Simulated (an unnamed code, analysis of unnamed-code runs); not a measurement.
# Li2O (Fm-3m): the host for defect calculations, part 2 of 3

Aim: the runs on the perfect crystal Li2O (Fm-3m) that a defect calculation needs first.

unnamed code; plane-wave PAW DFT, PBE; single point of the host's primitive cell on a dense mesh (the session's first sound run).

So far: The starting structure; Primitive cell on a dense mesh; Self-consistent run.

## 4. Defect free supercell relaxed from its symmetric sites

This cell, the one that will hold the defects, is built from the relaxed host. Its coarser k-points can move the atoms a little, so it is relaxed from the symmetric sites, as the reference for the test of stability.

This step: plane-wave PAW DFT, PBE; relaxation of the defect-free supercell from its symmetric sites (unnamed code).

File pristine.symmetric/input.yaml:

```yaml
crystal:
  lattice:
    - [0.0, 6.9386015106, 6.9386015106]
    - [6.9386015106, 0.0, 6.9386015106]
    - [11.5643358511, 11.5643358511, 0.0]
  atoms:
    - { symbol: Li, position: [0.25, 0.25, 0.15] }
    - { symbol: Li, position: [0.0833333333, 0.0833333333, 0.05] }
    - { symbol: O, position: [0.0, 0.0, 0.0] }
    - { symbol: Li, position: [0.25, 0.25, 0.35] }
    - { symbol: Li, position: [0.0833333333, 0.0833333333, 0.25] }
    - { symbol: O, position: [0.0, 0.0, 0.2] }
    - { symbol: Li, position: [0.25, 0.25, 0.55] }
    - { symbol: Li, position: [0.0833333333, 0.0833333333, 0.45] }
    - { symbol: O, position: [0.0, 0.0, 0.4] }
    - { symbol: Li, position: [0.25, 0.25, 0.75] }
    - { symbol: Li, position: [0.0833333333, 0.0833333333, 0.65] }
    - { symbol: O, position: [0.0, 0.0, 0.6] }
    - { symbol: Li, position: [0.25, 0.25, 0.95] }
    - { symbol: Li, position: [0.0833333333, 0.0833333333, 0.85] }
    - { symbol: O, position: [0.0, 0.0, 0.8] }
    - { symbol: Li, position: [0.25, 0.5833333333, 0.15] }
    - { symbol: Li, position: [0.0833333333, 0.4166666667, 0.05] }
    - { symbol: O, position: [0.0, 0.3333333333, 0.0] }
    - { symbol: Li, position: [0.25, 0.5833333333, 0.35] }
    - { symbol: Li, position: [0.0833333333, 0.4166666667, 0.25] }
    - { symbol: O, position: [0.0, 0.3333333333, 0.2] }
    - { symbol: Li, position: [0.25, 0.5833333333, 0.55] }
    - { symbol: Li, position: [0.0833333333, 0.4166666667, 0.45] }
    - { symbol: O, position: [0.0, 0.3333333333, 0.4] }
    - { symbol: Li, position: [0.25, 0.5833333333, 0.75] }
    - { symbol: Li, position: [0.0833333333, 0.4166666667, 0.65] }
    - { symbol: O, position: [0.0, 0.3333333333, 0.6] }
    - { symbol: Li, position: [0.25, 0.5833333333, 0.95] }
    - { symbol: Li, position: [0.0833333333, 0.4166666667, 0.85] }
    - { symbol: O, position: [0.0, 0.3333333333, 0.8] }
[... 99 atom lines left out ...]
    - { symbol: Li, position: [0.9166666667, 0.9166666667, 0.75] }
    - { symbol: Li, position: [0.75, 0.75, 0.65] }
    - { symbol: O, position: [0.6666666667, 0.6666666667, 0.6] }
    - { symbol: Li, position: [0.9166666667, 0.9166666667, 0.95] }
    - { symbol: Li, position: [0.75, 0.75, 0.85] }
    - { symbol: O, position: [0.6666666667, 0.6666666667, 0.8] }
basis:
  ecutwfc: 420
  xc_grid: 2
hamiltonian:
  xc: pbe
kpoints:
  mp_grid: { grid: [1, 1, 1] }
scf:
  occupations: { method: fermi_dirac, width: 0.01 }
  max_iter: 80
output:
  forces: true
relax:
  f_tol: 0.01
  max_steps: 60
  escape_saddle: false
checkpoint:
  write: "../pristine.symmetric.run"
  compress: false
  write_wavefunctions: false
  write_every: 100000
```

On the command line:

```console
dft run input.yaml --threads 4 --pin off --max-ram 14131MiB --backend cpu --events-out ev --progress --plain --runs-dir out
```

Numbers of over 12 decimals in the logs are rounded to 6 here.

The program printed:

```text
[... repeated set-up lines and file paths are left out, and long positions are rounded to six places ...]
[...]
Crystal: 135 atoms, lattice volume = 1113.511 Å³
Basis set: ecut = 420 eV, 21843 PW (Γ), exchange–correlation on 144×144×240 points (8 copies of the dense FFT grid, shifted against one another)
Bands: 405, of which v1, the nominal top of the filled ones, is band 270 counted from 1 (269 counted from 0)
Symmetry: 180 space group operations
[...]
k-points: 1
[...]
SCF iter   1: F=—  HF=-44093.302934 eV  |F-HF|=—  |Δ(HF+E_count)|=         —  Δρ=6.65e-4  dr2=1.77e-3  ethr=1.77e-3  ⟨swp⟩=5.0  Hψ=1571  notcnv=0  defer=44
[...]
SCF iter   6: F=-44093.294981 eV  HF=-44093.294981 eV  |F-HF|=4.37e-8  |Δ(HF+E_count)|=   3.61e-7  Δρ=2.80e-6  dr2=6.83e-8  ethr=4.72e-11  ⟨swp⟩=2.0  Hψ=865  notcnv=0
SCF 1 converged in 6 iterations: F = -44093.294981 eV  dr2 = 6.83e-8
[...]
relax step   1: F+E_penalty+E_count = -44093.29498079 eV  Δ(F+E_penalty+E_count) = +0.000e0 eV  max|allowed force component| = 8.543e-3 eV/Å  Δτ_max = 0.0000 Å  (6 SCF iters, dr2 threshold 2.50e-6 eV, accepted)
[...]
iter 1 solved again at ethr=3.07e-11 eV; its pass at ethr=3.10e-3 eV (dr2=1.66e-7 eV) is discarded
[...]
SCF iter   6: F=-44093.294981 eV  HF=-44093.294981 eV  |F-HF|=2.91e-11  |Δ(HF+E_count)|=  5.82e-11  Δρ=1.83e-8  dr2=2.33e-12  ethr=1.00e-12  ⟨swp⟩=1.0  Hψ=686  notcnv=0
SCF 2 converged in 6 iterations: F = -44093.294981 eV  dr2 = 2.33e-12
relax step   2: F+E_penalty+E_count = -44093.29498082 eV  Δ(F+E_penalty+E_count) = -3.380e-8 eV  max|allowed force component| = 8.543e-3 eV/Å  Δτ_max = 0.0000 Å  (6 SCF iters, accepted)
SCF converged after 6 iterations
Free energy (F): -44093.294981 eV
[...]
Internal energy: -44093.294981 eV  (E = F + TS)
E sigma→0 (E₀):  -44093.294981 eV
Fermi energy:    5.536649 eV
[...]
--- Forces (eV/Å), atoms counted from 1 ---
  atom   1  Li     0.00854263     0.00854263    -0.00849814
  atom   2  Li    -0.00854263    -0.00854263     0.00849814
  atom   3  O     -0.00000000     0.00000000    -0.00000000
  atom   4  Li     0.00854263     0.00854263    -0.00849814
  atom   5  Li    -0.00854263    -0.00854263     0.00849814
  atom   6  O      0.00000000     0.00000000    -0.00000000
  atom   7  Li     0.00854263     0.00854263    -0.00849814
  atom   8  Li    -0.00854263    -0.00854263     0.00849814
  atom   9  O      0.00000000     0.00000000    -0.00000000
  atom  10  Li     0.00854263     0.00854263    -0.00849814
  atom  11  Li    -0.00854263    -0.00854263     0.00849814
  atom  12  O      0.00000000     0.00000000    -0.00000000
  atom  13  Li     0.00854263     0.00854263    -0.00849814
  atom  14  Li    -0.00854263    -0.00854263     0.00849814
  atom  15  O      0.00000000     0.00000000    -0.00000000
  atom  16  Li     0.00854263     0.00854263    -0.00849814
  atom  17  Li    -0.00854263    -0.00854263     0.00849814
  atom  18  O     -0.00000000    -0.00000000    -0.00000000
  atom  19  Li     0.00854263     0.00854263    -0.00849814
  atom  20  Li    -0.00854263    -0.00854263     0.00849814
  atom  21  O     -0.00000000     0.00000000    -0.00000000
  atom  22  Li     0.00854263     0.00854263    -0.00849814
  atom  23  Li    -0.00854263    -0.00854263     0.00849814
  atom  24  O     -0.00000000     0.00000000     0.00000000
  atom  25  Li     0.00854263     0.00854263    -0.00849814
  atom  26  Li    -0.00854263    -0.00854263     0.00849814
  atom  27  O     -0.00000000     0.00000000     0.00000000
  atom  28  Li     0.00854263     0.00854263    -0.00849814
  atom  29  Li    -0.00854263    -0.00854263     0.00849814
  atom  30  O     -0.00000000    -0.00000000    -0.00000000
  atom  31  Li     0.00854263     0.00854263    -0.00849814
  atom  32  Li    -0.00854263    -0.00854263     0.00849814
  atom  33  O     -0.00000000     0.00000000     0.00000000
  atom  34  Li     0.00854263     0.00854263    -0.00849814
  atom  35  Li    -0.00854263    -0.00854263     0.00849814
  atom  36  O     -0.00000000     0.00000000    -0.00000000
  atom  37  Li     0.00854263     0.00854263    -0.00849814
  atom  38  Li    -0.00854263    -0.00854263     0.00849814
  atom  39  O     -0.00000000     0.00000000    -0.00000000
  atom  40  Li     0.00854263     0.00854263    -0.00849814
[...]
atom 124  Li     0.00854263     0.00854263    -0.00849814
  atom 125  Li    -0.00854263    -0.00854263     0.00849814
  atom 126  O     -0.00000000    -0.00000000     0.00000000
  atom 127  Li     0.00854263     0.00854263    -0.00849814
  atom 128  Li    -0.00854263    -0.00854263     0.00849814
  atom 129  O     -0.00000000    -0.00000000     0.00000000
  atom 130  Li     0.00854263     0.00854263    -0.00849814
  atom 131  Li    -0.00854263    -0.00854263     0.00849814
  atom 132  O      0.00000000    -0.00000000    -0.00000000
  atom 133  Li     0.00854263     0.00854263    -0.00849814
  atom 134  Li    -0.00854263    -0.00854263     0.00849814
  atom 135  O      0.00000000    -0.00000000     0.00000000
  max |Σ_I F_I| component: 9.19e-17 eV/Å
--- Relaxed structure (2 steps of the walk, 2 accepted, 0 SCFs on fresh bases) ---
  F+E_penalty+E_count = -44093.29498082 eV   max|allowed force component| = 8.543e-3 eV/Å
  atoms:
    - { symbol: Li, position: [0.25, 0.25, 0.150000] }
    - { symbol: Li, position: [0.083333, 0.083333, 0.05] }
    - { symbol: O, position: [0.0, 0.0, 0.0] }
    - { symbol: Li, position: [0.25, 0.25, 0.35] }
    - { symbol: Li, position: [0.083333, 0.083333, 0.25] }
    - { symbol: O, position: [0.0, 0.0, 0.200000] }
    - { symbol: Li, position: [0.25, 0.25, 0.55] }
    - { symbol: Li, position: [0.083333, 0.083333, 0.450000] }
    - { symbol: O, position: [0.0, 0.0, 0.400000] }
    - { symbol: Li, position: [0.25, 0.25, 0.750000] }
    - { symbol: Li, position: [0.083333, 0.083333, 0.65] }
    - { symbol: O, position: [0.0, 0.0, 0.600000] }
    - { symbol: Li, position: [0.25, 0.25, 0.950000] }
    - { symbol: Li, position: [0.083333, 0.083333, 0.850000] }
    - { symbol: O, position: [0.0, 0.0, 0.800000] }
    - { symbol: Li, position: [0.250000, 0.583333, 0.150000] }
    - { symbol: Li, position: [0.083333, 0.416667, 0.050000] }
    - { symbol: O, position: [0.0, 0.333333, 0.0] }
    - { symbol: Li, position: [0.250000, 0.583333, 0.350000] }
    - { symbol: Li, position: [0.083333, 0.416667, 0.25] }
    - { symbol: O, position: [5.551115123125783e-17, 0.333333, 0.2] }
    - { symbol: Li, position: [0.25, 0.583333, 0.55] }
    - { symbol: Li, position: [0.083333, 0.416667, 0.450000] }
    - { symbol: O, position: [-2.7755575615628914e-17, 0.333333, 0.400000] }
    - { symbol: Li, position: [0.25, 0.583333, 0.750000] }
    - { symbol: Li, position: [0.083333, 0.416667, 0.65] }
    - { symbol: O, position: [-8.326672684688674e-17, 0.333333, 0.600000] }
    - { symbol: Li, position: [0.250000, 0.583333, 0.950000] }
    - { symbol: Li, position: [0.083333, 0.416667, 0.850000] }
    - { symbol: O, position: [2.7755575615628914e-17, 0.333333, 0.800000] }
    - { symbol: Li, position: [0.250000, 0.916667, 0.150000] }
    - { symbol: Li, position: [0.083333, 0.750000, 0.050000] }
    - { symbol: O, position: [0.0, 0.666667, 0.0] }
    - { symbol: Li, position: [0.250000, 0.916667, 0.35] }
    - { symbol: Li, position: [0.083333, 0.75, 0.250000] }
    - { symbol: O, position: [5.551115123125783e-17, 0.666667, 0.200000] }
    - { symbol: Li, position: [0.25, 0.916667, 0.55] }
    - { symbol: Li, position: [0.083333, 0.75, 0.450000] }
    - { symbol: O, position: [1.1102230246251565e-16, 0.666667, 0.4] }
    - { symbol: Li, position: [0.250000, 0.916667, 0.750000] }
    - { symbol: Li, position: [0.083333, 0.750000, 0.650000] }
    - { symbol: O, position: [5.551115123125783e-17, 0.666667, 0.6] }
    - { symbol: Li, position: [0.250000, 0.916667, 0.950000] }
    - { symbol: Li, position: [0.083333, 0.750000, 0.850000] }
    - { symbol: O, position: [-5.551115123125783e-17, 0.666667, 0.800000] }
    - { symbol: Li, position: [0.583333, 0.250000, 0.150000] }
    - { symbol: Li, position: [0.416667, 0.083333, 0.050000] }
    - { symbol: O, position: [0.333333, 0.0, 0.0] }
    - { symbol: Li, position: [0.583333, 0.250000, 0.350000] }
    - { symbol: Li, position: [0.416667, 0.083333, 0.25] }
    - { symbol: O, position: [0.333333, 5.551115123125783e-17, 0.2] }
    - { symbol: Li, position: [0.583333, 0.25, 0.55] }
    - { symbol: Li, position: [0.416667, 0.083333, 0.450000] }
    - { symbol: O, position: [0.333333, -2.7755575615628914e-17, 0.400000] }
    - { symbol: Li, position: [0.583333, 0.25, 0.750000] }
    - { symbol: Li, position: [0.416667, 0.083333, 0.65] }
    - { symbol: O, position: [0.333333, -8.326672684688674e-17, 0.600000] }
    - { symbol: Li, position: [0.583333, 0.250000, 0.950000] }
    - { symbol: Li, position: [0.416667, 0.083333, 0.850000] }
    - { symbol: O, position: [0.333333, 2.7755575615628914e-17, 0.800000] }
[...]
- { symbol: O, position: [0.333333, 0.333333, 0.0] }
[...]
- { symbol: O, position: [0.333333, 0.333333, 0.2] }
[...]
- { symbol: O, position: [0.333333, 0.333333, 0.400000] }
[...]
- { symbol: O, position: [0.333333, 0.333333, 0.600000] }
[...]
- { symbol: O, position: [0.333333, 0.333333, 0.800000] }
[...]
- { symbol: O, position: [0.333333, 0.666667, 0.0] }
[...]
- { symbol: O, position: [0.333333, 0.666667, 0.2] }
[...]
- { symbol: O, position: [0.333333, 0.666667, 0.400000] }
[...]
- { symbol: O, position: [0.333333, 0.666667, 0.600000] }
[...]
- { symbol: O, position: [0.333333, 0.666667, 0.800000] }
[...]
- { symbol: O, position: [0.666667, 0.0, 0.0] }
[...]
- { symbol: O, position: [0.666667, 5.551115123125783e-17, 0.200000] }
[...]
- { symbol: O, position: [0.666667, 1.1102230246251565e-16, 0.4] }
[...]
- { symbol: O, position: [0.666667, 5.551115123125783e-17, 0.6] }
[...]
- { symbol: O, position: [0.666667, -5.551115123125783e-17, 0.800000] }
[...]
- { symbol: O, position: [0.666667, 0.333333, 0.0] }
[...]
- { symbol: O, position: [0.666667, 0.333333, 0.2] }
[...]
- { symbol: O, position: [0.666667, 0.333333, 0.400000] }
[...]
- { symbol: O, position: [0.666667, 0.333333, 0.600000] }
    - { symbol: Li, position: [0.916667, 0.583333, 0.95] }
    - { symbol: Li, position: [0.750000, 0.416667, 0.850000] }
    - { symbol: O, position: [0.666667, 0.333333, 0.800000] }
    - { symbol: Li, position: [0.916667, 0.916667, 0.150000] }
    - { symbol: Li, position: [0.75, 0.75, 0.050000] }
    - { symbol: O, position: [0.666667, 0.666667, 0.0] }
    - { symbol: Li, position: [0.916667, 0.916667, 0.350000] }
    - { symbol: Li, position: [0.75, 0.75, 0.250000] }
    - { symbol: O, position: [0.666667, 0.666667, 0.200000] }
    - { symbol: Li, position: [0.916667, 0.916667, 0.55] }
    - { symbol: Li, position: [0.75, 0.75, 0.450000] }
    - { symbol: O, position: [0.666667, 0.666667, 0.4] }
    - { symbol: Li, position: [0.916667, 0.916667, 0.750000] }
    - { symbol: Li, position: [0.75, 0.75, 0.650000] }
    - { symbol: O, position: [0.666667, 0.666667, 0.6] }
    - { symbol: Li, position: [0.916667, 0.916667, 0.950000] }
    - { symbol: Li, position: [0.75, 0.75, 0.850000] }
    - { symbol: O, position: [0.666667, 0.666667, 0.800000] }
```

It took 15 s on 4 threads of Arm Neoverse V2, shared host; peak memory 1.6 GiB.

Hardly anything moved in the relaxation; the energy changed by under 0.2 meV an atom.

[end of part 2 of 3]

[Logs are printed without paths, hosts, clocks, repeated set-up lines and the standing remarks that a program may print on its own settings, such as how far it seeks lower states.]

[Hosts, paths, dates, database ids (printed as entryN), source tags and the programs' standing remarks are cut or masked in the printed files.]

[Runs of the host that timed out are not shown.]

[For some hosts the program warned that the k-mesh of the response run may be too coarse for force constants and the static dielectric constant; such warnings are not always shown.]
